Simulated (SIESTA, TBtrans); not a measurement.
# Transport through 17 atomic layers of GaAs(001), As-terminated, between Ag(100) leads (relaxed at zero bias, lead layers held), part 2 of 3

Aim: how much does the transmission of 17 atomic layers of GaAs(001), As-terminated, between Ag(100) leads (relaxed at zero bias, lead layers held) hang on the level of theory, and what does each level cost? The current runs along the third cell vector; the first and last atoms are layers of the leads.

SIESTA 5.4.2 and TBtrans 5.4.2; PBE, numerical atomic orbitals (DZP), PseudoDojo norm-conserving files converted to PSML; other levels are named step by step (the session's first sound run).

So far. Step 2 (Relaxing the channel): The path lists 4 of the run's 5 geometries; the energy of the last one is missing from the table. From the first geometry to the last the energy changes by -0.156 eV. Step 3 (Bulk run of the lead): SIESTA lists orbital radii in bohr. The longest on the lead's atoms, 6.90 bohr, is 3.65 Å, so two such orbitals overlap up to 7.30 Å; the nearest atoms of layers two apart are 10.58 Å apart.

## Step 4: The junction at zero bias, case PBE, DZP, periodic

This step: PBE, numerical atomic orbitals (DZP), PseudoDojo norm-conserving files converted to PSML; periodic run of the junction (SIESTA 5.4.2).

System of this step: 17 atomic layers of GaAs(001), As-terminated, between Ag(100) leads as built, then relaxed. The cell holds 43 atoms: 26 Ag, 9 As and 8 Ga. Cell: a = 4.150 Å, b = 4.150 Å, c = 50.989 Å, α = 90.0°, β = 90.0°, γ = 90.0°. Regions: left electrode layer, 8 atoms (8 Ag); scattering region, 27 atoms (10 Ag, 9 As and 8 Ga); right electrode layer, 8 atoms (8 Ag). The structure's axis is c.

The junction runs as a periodic cell, and its Hamiltonian is saved for the transmission.

File DEV.fdf:

```
SystemLabel DEV
NumberOfAtoms 43
NumberOfSpecies 3
%block ChemicalSpeciesLabel
  1 47 Ag
  2 33 As
  3 31 Ga
%endblock ChemicalSpeciesLabel
LatticeConstant 1.0 Ang
%block LatticeVectors
  4.150000 0.000000 0.000000
  0.000000 4.150000 0.000000
  0.000000 0.000000 50.988907
%endblock LatticeVectors
AtomicCoordinatesFormat Ang
%block AtomicCoordinatesAndAtomicSpecies
  0.000000 0.000000 1.037500 1
  2.075000 2.075000 1.037500 1
  2.075000 0.000000 3.112500 1
  0.000000 2.075000 3.112500 1
  0.000000 0.000000 5.187500 1
  2.075000 2.075000 5.187500 1
  2.075000 0.000000 7.262500 1
  0.000000 2.075000 7.262500 1
  0.000000 0.000000 9.317613 1
  2.075000 2.075000 9.309308 1
  2.075000 0.000000 11.263455 1
  -0.000000 2.075000 11.504095 1
  -0.000000 -0.000000 13.203689 2
  2.075000 0.000000 14.637093 3
  2.075000 2.075000 16.026026 2
  0.000000 2.075000 17.419747 3
  -0.000000 0.000000 18.819820 2
  2.075000 0.000000 20.228348 3
  2.075000 2.075000 21.635569 2
  -0.000000 2.075000 23.045655 3
  -0.000000 -0.000000 24.454723 2
  2.075000 0.000000 25.864621 3
  2.075000 2.075000 27.275155 2
  -0.000000 2.075000 28.683565 3
  0.000000 0.000000 30.093358 2
  2.075000 0.000000 31.494480 3
  2.075000 2.075000 32.890342 2
  -0.000000 2.075000 34.279288 3
  0.000000 0.000000 35.716564 2
  2.075000 0.000000 37.412651 1
  0.000000 2.075000 37.652927 1
  -0.000000 0.000000 39.600203 1
  2.075000 2.075000 39.609153 1
  2.075000 -0.000000 41.660899 1
  0.000000 2.075000 41.665986 1
  0.000000 0.000000 43.726407 1
  2.075000 2.075000 43.726407 1
  2.075000 0.000000 45.801407 1
  0.000000 2.075000 45.801407 1
  0.000000 0.000000 47.876407 1
  2.075000 2.075000 47.876407 1
  2.075000 0.000000 49.951407 1
  0.000000 2.075000 49.951407 1
%endblock AtomicCoordinatesAndAtomicSpecies
XC.Functional GGA
XC.Authors PBE
PAO.BasisSize DZP
PAO.EnergyShift 0.01 Ry
PAO.SplitNorm 0.15
Mesh.Cutoff 300 Ry
ElectronicTemperature 300 K
Spin non-polarized
MaxSCFIterations 200
SCF.MustConverge true
SCF.DM.Tolerance 0.0001
SCF.H.Tolerance 0.001 eV
SCF.Mixer.Method Pulay
SCF.Mixer.Weight 0.05
SCF.Mixer.History 10
WriteMullikenPop 1
%block kgrid.MonkhorstPack
  6 0 0 0.0
  0 6 0 0.0
  0 0 2 0.0
%endblock kgrid.MonkhorstPack
%block TS.Elecs
  Left
  Right
%endblock TS.Elecs
%block TS.Elec.Left
  HS ELEC.TSHS
  DM-init bulk
  chemical-potential Left
  semi-inf-direction -A3
  electrode-position 1
  bulk true
  Eta 0.0001 eV
  Out-of-core true
  tbt.Out-of-core false
%endblock TS.Elec.Left
%block TS.Elec.Right
  HS ELEC.TSHS
  DM-init bulk
  chemical-potential Right
  semi-inf-direction +A3
  electrode-position end -1
  bulk true
  Eta 0.0001 eV
  Out-of-core true
  tbt.Out-of-core false
%endblock TS.Elec.Right
%block TS.ChemPots
  Left
  Right
%endblock TS.ChemPots
%block TS.ChemPot.Left
  mu V/2
  contour.eq
    begin
      C-Left
      T-Left
    end
%endblock TS.ChemPot.Left
%block TS.Contour.C-Left
  part circle
  from -110.0 eV + V/2 to -10 kT + V/2
  points 40
  method g-legendre
%endblock TS.Contour.C-Left
%block TS.Contour.T-Left
  part tail
  from prev to inf
  points 10
  method g-fermi
%endblock TS.Contour.T-Left
%block TS.ChemPot.Right
  mu -V/2
  contour.eq
    begin
      C-Right
      T-Right
    end
%endblock TS.ChemPot.Right
%block TS.Contour.C-Right
  part circle
  from -110.0 eV - V/2 to -10 kT - V/2
  points 40
  method g-legendre
%endblock TS.Contour.C-Right
%block TS.Contour.T-Right
  part tail
  from prev to inf
  points 10
  method g-fermi
%endblock TS.Contour.T-Right
TS.Elecs.Neglect.Principal true
TS.Contours.Eq.Pole 2.5 eV
%block TS.Contours.nEq
  neq
%endblock TS.Contours.nEq
%block TS.Contour.nEq.neq
  part line
  from -|V|/2 - 5 kT to |V|/2 + 5 kT
  delta 0.02 eV
  method mid-rule
%endblock TS.Contour.nEq.neq
Diag.ParallelOverK true
SaveElectrostaticPotential true
DM.UseSaveDM true
SolutionMethod diagon
TS.HS.Save true
```

Launch:

```console
$ OMP_NUM_THREADS=1 mpirun -n 4 siesta DEV.fdf > periodic.scf0.out
```

What it wrote:

```text
[set-up: chosen lines alone; mixer, timer, moment and ruler lines and repeats of a warning are left out throughout]
                           *  WELCOME TO SIESTA  *
reinit: Reading from file DEV.fdf
reinit: System Label: DEV
Semicore shell(s) with  8 electrons included in the valence for Ag
Semicore shell(s) with 10 electrons included in the valence for As
Semicore shell(s) with 10 electrons included in the valence for Ga
# WARNING: This information might be incomplete!
siesta: System type = bulk
initatomlists: Number of atoms, orbitals, and projectors:     43   800   774
redata: Spin configuration                          = none
redata: Mesh Cutoff                                 =   300.0000 Ry
redata: Max. number of SCF Iter                     =      200
Total number of electrons:   733.000000
siesta: k-grid: Number of k-points = 46
Attempting to read DM from file... Failed...
InitMesh: MESH = 48 x 48 x 540 = 1244160
InitMesh: Mesh cutoff (required, used) =   300.000   309.983 Ry
[...]
iscf     Eharris(eV)        E_KS(eV)     FreeEng(eV)     dDmax    Ef(eV) dHmax(eV)
   scf:    1  -143944.965845  -149492.828135  -149492.894386  1.291962 -1.339031370.292654
   scf:    2   766265.106845   136669.431630   136669.408437 31.664290 -0.650906**********
   scf:    3  -149227.735524  -152144.523413  -152144.554783 31.856162 -1.785253 53.812989
   scf:    4  -152187.406132  -152181.080999  -152181.100520  0.127132 -1.885380 24.880879
   scf:    5  -152189.209953  -152190.880820  -152190.906588  0.090445 -1.977324 31.524342
   scf:    6  -152195.729194  -152197.060690  -152197.089686  0.033880 -2.003560 27.238217
   scf:    7  -152261.186367  -152232.953998  -152232.983925  0.257512 -2.307602 12.707645
   scf:    8  -152263.766660  -152252.839854  -152252.854740  0.319827 -2.670008  5.557811
   scf:    9  -152254.503913  -152253.926569  -152253.941718  0.057225 -2.765251  3.633940
   scf:   10  -152254.262126  -152254.151070  -152254.167012  0.018605 -2.809988  2.608883
   scf:   11  -152254.304670  -152254.233026  -152254.248788  0.006762 -2.818026  2.339158
   scf:   12  -152254.417819  -152254.351704  -152254.367031  0.011635 -2.855455  1.159988
   scf:   13  -152254.383271  -152254.386518  -152254.401831  0.012661 -2.888039  0.661676
   scf:   14  -152254.401685  -152254.395249  -152254.410520  0.003468 -2.890551  0.443709
   scf:   15  -152254.400839  -152254.398346  -152254.413572  0.002292 -2.893698  0.338759
   scf:   16  -152254.408489  -152254.404370  -152254.419554  0.012432 -2.909551  0.165831
   scf:   17  -152254.405369  -152254.404980  -152254.420136  0.002888 -2.914650  0.101075
   scf:   18  -152254.405430  -152254.405300  -152254.420466  0.001673 -2.914032  0.030521
   scf:   19  -152254.405465  -152254.405401  -152254.420572  0.001066 -2.915486  0.016638
   scf:   20  -152254.405443  -152254.405424  -152254.420593  0.000222 -2.915789  0.011984
   scf:   21  -152254.405460  -152254.405443  -152254.420608  0.000283 -2.916018  0.011036
   scf:   22  -152254.405464  -152254.405454  -152254.420616  0.000182 -2.916160  0.007495
   scf:   23  -152254.405484  -152254.405470  -152254.420626  0.000458 -2.916228  0.005614
   scf:   24  -152254.405483  -152254.405476  -152254.420630  0.000216 -2.916339  0.005599
   scf:   25  -152254.405491  -152254.405484  -152254.420634  0.000224 -2.916406  0.002723
   scf:   26  -152254.405494  -152254.405489  -152254.420637  0.000234 -2.916541  0.002240
   scf:   27  -152254.405499  -152254.405494  -152254.420639  0.000319 -2.916682  0.001144
   scf:   28  -152254.405496  -152254.405495  -152254.420639  0.000047 -2.916689  0.001079
   scf:   29  -152254.405495  -152254.405495  -152254.420639  0.000025 -2.916690  0.000787
SCF Convergence by DM+H criterion
max |DM_out - DM_in|         :     0.0000247333
max |H_out - H_in|      (eV) :     0.0007866154
SCF cycle converged after 29 iterations
[...]
siesta: E_KS(eV) =          -152254.4055
[...]
Max    0.168364    constrained
[...]
siesta: Final energy (eV):
siesta:  Band Struct. =  -21507.140873
siesta:       Kinetic =   69840.610047
siesta:       Hartree =  295356.526107
siesta:         Edftu =       0.000000
siesta:       Eso     =       0.000000
siesta:    Ext. field =       0.000000
siesta:         Exch. =  -25328.473262
siesta:         Corr. =   -1431.662473
siesta:     Bulk bias =       0.000000
siesta:   Exch.-corr. =  -26760.135735
siesta:  Ion-electron = -661481.637230
siesta:       Ion-ion =  170790.231316
siesta:       Ekinion =       0.000000
siesta: D3 dispersion =       0.000000
siesta:         Total = -152254.405495
siesta:         Fermi =      -2.916690
[...]
WARNING: BASIS_ENTHALPY and BASIS_HARRIS_ENTHALPY files are deprecated. They will be removed in future releases.
[...]
Job completed
Job completed
```

It took 14 min on 4 MPI ranks of Intel Xeon Platinum 8375C at 2.90GHz (Ice Lake), shared host; peak memory 1.9 GiB.

This step gave:

| Item | Value |
| --- | --- |
| free energy | -152254.4206 eV |
| Fermi energy | -2.917 eV |
| orbitals | 800 |
| lead step | -0.009923 eV |

This run is periodic; the leads' self-energies come in only at the next step. Counted from each run's Fermi level, the end layer's on-site energies lie 0.0099 eV from those of the bulk electrode, a small step on average.

## Step 5: T(E) at 0 V, case PBE, DZP, periodic

This step: PBE, numerical atomic orbitals (DZP), PseudoDojo norm-conserving files converted to PSML; Hamiltonian of the periodic cell between leads' self-energies (TBtrans 5.4.2).

With the Hamiltonian fixed, the transmission follows on an energy grid along the real axis; no further self-consistency is needed.

File TBT.fdf:

```
TS.Voltage 0 eV
TBT.HS DEV.TSHS
%block TBT.k
  12 0 0 0.0
  0 12 0 0.0
  0 0 1 0.0
%endblock TBT.k
%block TBT.Contour.line
  from -1.02 eV to 1.02 eV
  delta 0.04 eV
  method mid-rule
%endblock TBT.Contour.line
TBT.T.Bulk true
TBT.DOS.Gf true
TBT.T.Eig 0
TBT.Elecs.Eta 0.0001 eV
%include DEV.fdf
```

Launch:

```console
$ OMP_NUM_THREADS=1 mpirun -n 4 tbtrans TBT.fdf > periodic.tbt0.out
```

What it wrote:

```text
[set-up: chosen lines alone; mixer, timer, moment and ruler lines and repeats of a warning are left out throughout]
                           *  WELCOME TO TBtrans  *
reinit: Reading from file TBT.fdf
reinit: System Label: DEV
tbt: Number of transport k-points = 74
tbt: Electronic temperature (reference)             =  300.0000 K
tbt: No applied bias
tbt:           >> Electrodes <<
tbt: >> Left
tbt:   Chemical shift                               =    0.000000 eV
tbt:   Electronic temperature                       =  300.000000 K
tbt:   Electrode self-energy imaginary Eta          =  0.1000E-03 eV
tbt: >> Right
tbt:   Chemical shift                               =    0.000000 eV
tbt:   Electronic temperature                       =  300.000000 K
tbt:   Electrode self-energy imaginary Eta          =  0.1000E-03 eV
ts:              >> TBtrans contour <<
 Left principal cell is perfect!
 Right principal cell is perfect!
Region (27): [A]-device
  [ 9 -- 35 ]
  [ 1 -- 8 ]
  [ 9 -- 14 ]
  [ 36 -- 43 ]
  [ 29 -- 35 ]
Region (5): [TRI] device region
tbt: [memory] sum of electrode and sparse: 16.912 MB
tbt: Estimated file size of DEV.TBT.nc: 11.571 MB
[...]
Currents (ensure entire Fermi function window):
Left -> Right, V [V] / I [A]:  0.00000     V /  0.00000     A
Left -> Right, V [V] / P [W]:  0.00000     V /  0.00000     W
```

The job ended after 6.5 min (4 MPI ranks; peak memory 0.27 GiB).

This step gave:

```
transmission at the Fermi level : 0.009697
open channels of the lead       : 1.840
conductance                     : 0.01029 G₀
conductance per area            : 4.63e12 S/m²
```

One spin. The transmission by energy, zero at the Fermi level:

| energy (eV) | transmission |
| --- | --- |
| -1.000 | 0.149 |
| -0.960 | 0.158 |
| -0.880 | 0.113 |
| -0.840 | 0.104 |
| -0.800 | 0.0868 |
| -0.720 | 0.0685 |
| -0.680 | 0.0443 |
| -0.640 | 0.0336 |
| -0.560 | 0.0372 |
| -0.520 | 0.0240 |
| -0.440 | 0.0236 |
| -0.400 | 0.0175 |
| -0.360 | 0.0136 |
| -0.280 | 0.00950 |
| -0.240 | 0.00925 |
| -0.200 | 0.00925 |
| -0.120 | 0.0177 |
| -0.080 | 0.0167 |
| -0.040 | 0.00989 |
| 0.000 | 0.00970 |
| 0.040 | 0.00950 |
| 0.080 | 0.00949 |
| 0.120 | 0.00962 |
| 0.200 | 0.0103 |
| 0.240 | 0.0108 |
| 0.280 | 0.0116 |
| 0.360 | 0.0138 |
| 0.400 | 0.0153 |
| 0.440 | 0.0174 |
| 0.520 | 0.0232 |
| 0.560 | 0.0271 |
| 0.640 | 0.0372 |
| 0.680 | 0.0438 |
| 0.720 | 0.0523 |
| 0.800 | 0.0790 |
| 0.840 | 0.0978 |
| 0.880 | 0.116 |
| 0.960 | 0.131 |
| 1.000 | 0.138 |

At the mean Fermi level; k in fractions of b1, b2. Transmission by k, the first 40 of 74 rows:

| k1 | k2 | weight | t |
| --- | --- | --- | --- |
| -0.4167 | 0 | 0.01389 | 0.02644 |
| -0.3333 | 0 | 0.01389 | 0.01502 |
| -0.25 | 0 | 0.01389 | 0.01152 |
| -0.1667 | 0 | 0.01389 | 0.001488 |
| -0.08333 | 0 | 0.01389 | 0.009329 |
| 0 | 0 | 0.006944 | 0.9875 |
| 0.5 | 0 | 0.006944 | 0.02594 |
| -0.4167 | 0.08333 | 0.01389 | 9.37e-4 |
| -0.3333 | 0.08333 | 0.01389 | 8.91e-4 |
| -0.25 | 0.08333 | 0.01389 | 0.00118 |
| -0.1667 | 0.08333 | 0.01389 | 7.88e-4 |
| -0.08333 | 0.08333 | 0.01389 | 0.01624 |
| 0 | 0.08333 | 0.01389 | 0.009446 |
| 0.08333 | 0.08333 | 0.01389 | 0.01624 |
| 0.1667 | 0.08333 | 0.01389 | 7.88e-4 |
| 0.25 | 0.08333 | 0.01389 | 0.00118 |
| 0.3333 | 0.08333 | 0.01389 | 8.91e-4 |
| 0.4167 | 0.08333 | 0.01389 | 9.37e-4 |
| 0.5 | 0.08333 | 0.01389 | 8.59e-4 |
| -0.4167 | 0.1667 | 0.01389 | 4.68e-6 |
| -0.3333 | 0.1667 | 0.01389 | 1.13e-5 |
| -0.25 | 0.1667 | 0.01389 | 2.98e-5 |
| -0.1667 | 0.1667 | 0.01389 | 1.48e-4 |
| -0.08333 | 0.1667 | 0.01389 | 8.00e-4 |
| 0 | 0.1667 | 0.01389 | 0.001497 |
| 0.08333 | 0.1667 | 0.01389 | 8.00e-4 |
| 0.1667 | 0.1667 | 0.01389 | 1.48e-4 |
| 0.25 | 0.1667 | 0.01389 | 2.98e-5 |
| 0.3333 | 0.1667 | 0.01389 | 1.13e-5 |
| 0.4167 | 0.1667 | 0.01389 | 4.68e-6 |
| 0.5 | 0.1667 | 0.01389 | 2.90e-6 |
| -0.4167 | 0.25 | 0.01389 | 2.10e-6 |
| -0.3333 | 0.25 | 0.01389 | 1.63e-6 |
| -0.25 | 0.25 | 0.01389 | 1.59e-6 |
| -0.1667 | 0.25 | 0.01389 | 3.00e-5 |
| -0.08333 | 0.25 | 0.01389 | 0.001168 |
| 0 | 0.25 | 0.01389 | 0.0114 |
| 0.08333 | 0.25 | 0.01389 | 0.001168 |
| 0.1667 | 0.25 | 0.01389 | 3.00e-5 |
| 0.25 | 0.25 | 0.01389 | 1.59e-6 |

Mulliken DOS an atom, one spin over height of the atomic layer and energy from the Fermi level.

Ten even steps from '0' (0.004 states/eV) to '9' (0.369 states/eV), each cell a mean:
```
3222111000000011122233
3222110000000001122233
3222100000000000112233
3221100000000000112233
3221100000000000112233
3221100000000000112233
3221100000000000112233
3351100000000000113234
3351100000000000113233
2231100000000000113232
3221100000000000112233
3341100000000000114333
3371100000000000117333
3371100000000000117332
3361100000000000116333
3481201000000011229433
3341101000000010115333
2241101000000010114222
2251211010101011115322
2372212131312121227322
3492423231313232429432
2362322231312222327332
```
Columns: height of the atomic layer (Å) from 9.31 to 41.7 (not evenly spaced); rows upwards: energy from the Fermi level (eV) from -1 to 1.

One spin. Table of open channels of the lead by energy, zero at the Fermi level:

| energy (eV) | open channels of the lead |
| --- | --- |
| -1.000 | 1.53 |
| -0.920 | 1.56 |
| -0.880 | 1.56 |
| -0.800 | 1.67 |
| -0.720 | 1.67 |
| -0.640 | 1.67 |
| -0.600 | 1.67 |
| -0.520 | 1.70 |
| -0.440 | 1.76 |
| -0.360 | 1.81 |
| -0.320 | 1.81 |
| -0.240 | 1.78 |
| -0.160 | 1.84 |
| -0.120 | 1.84 |
| -0.040 | 1.84 |
| 0.000 | 1.84 |
| 0.040 | 1.84 |
| 0.120 | 1.78 |
| 0.160 | 1.78 |
| 0.240 | 1.87 |
| 0.320 | 1.92 |
| 0.360 | 1.98 |
| 0.440 | 1.87 |
| 0.520 | 1.92 |
| 0.600 | 1.92 |
| 0.640 | 1.92 |
| 0.720 | 1.92 |
| 0.800 | 1.98 |
| 0.880 | 1.98 |
| 0.920 | 1.92 |
| 1.000 | 1.92 |

One spin; device region. Density of states, device against energy, zero at the Fermi level; read off at these points:

| energy (eV) | density of states, device (states/eV) |
| --- | --- |
| -1.000 | 2.82 |
| -0.920 | 4.66 |
| -0.880 | 3.59 |
| -0.800 | 2.84 |
| -0.760 | 3.50 |
| -0.720 | 2.36 |
| -0.640 | 1.94 |
| -0.600 | 1.88 |
| -0.520 | 2.05 |
| -0.440 | 2.52 |
| -0.400 | 3.43 |
| -0.360 | 2.41 |
| -0.320 | 2.33 |
| -0.240 | 2.09 |
| -0.200 | 2.34 |
| -0.160 | 2.24 |
| -0.120 | 2.33 |
| -0.040 | 1.94 |
| 0.000 | 1.67 |
| 0.040 | 1.63 |
| 0.120 | 1.73 |
| 0.160 | 1.67 |
| 0.240 | 1.87 |
| 0.280 | 2.43 |
| 0.320 | 1.91 |
| 0.360 | 2.04 |
| 0.440 | 1.59 |
| 0.520 | 1.73 |
| 0.600 | 1.76 |
| 0.640 | 1.77 |
| 0.720 | 1.80 |
| 0.800 | 1.88 |
| 0.880 | 1.96 |
| 0.920 | 1.99 |
| 1.000 | 2.07 |

The conductance is 0.0103 G0. A single transverse k-point gives 71 % of T at the Fermi level, so the value hangs on the mesh. By hand: With G0 = 2e²/h = 77.48 µS, G = 0.0103 × 77.48 µS = 0.797 µS, a resistance of 1.25 MΩ a cell. Per area that is a resistance of 0.216 Ω µm². The largest transmission lies at normal incidence, 0.99.

(Continued in part 3 of 3.)

[Logs are printed without paths, hosts, clocks, repeated set-up lines and the standing remarks that a program may print on its own settings, such as how far it seeks lower states.]

[Hosts, paths, dates, database ids (printed as entryN), source tags and the programs' standing remarks are cut or masked in the printed files.]

[The hand estimate by Mott's formula is printed only where it lies within 25 % of the full integral.]
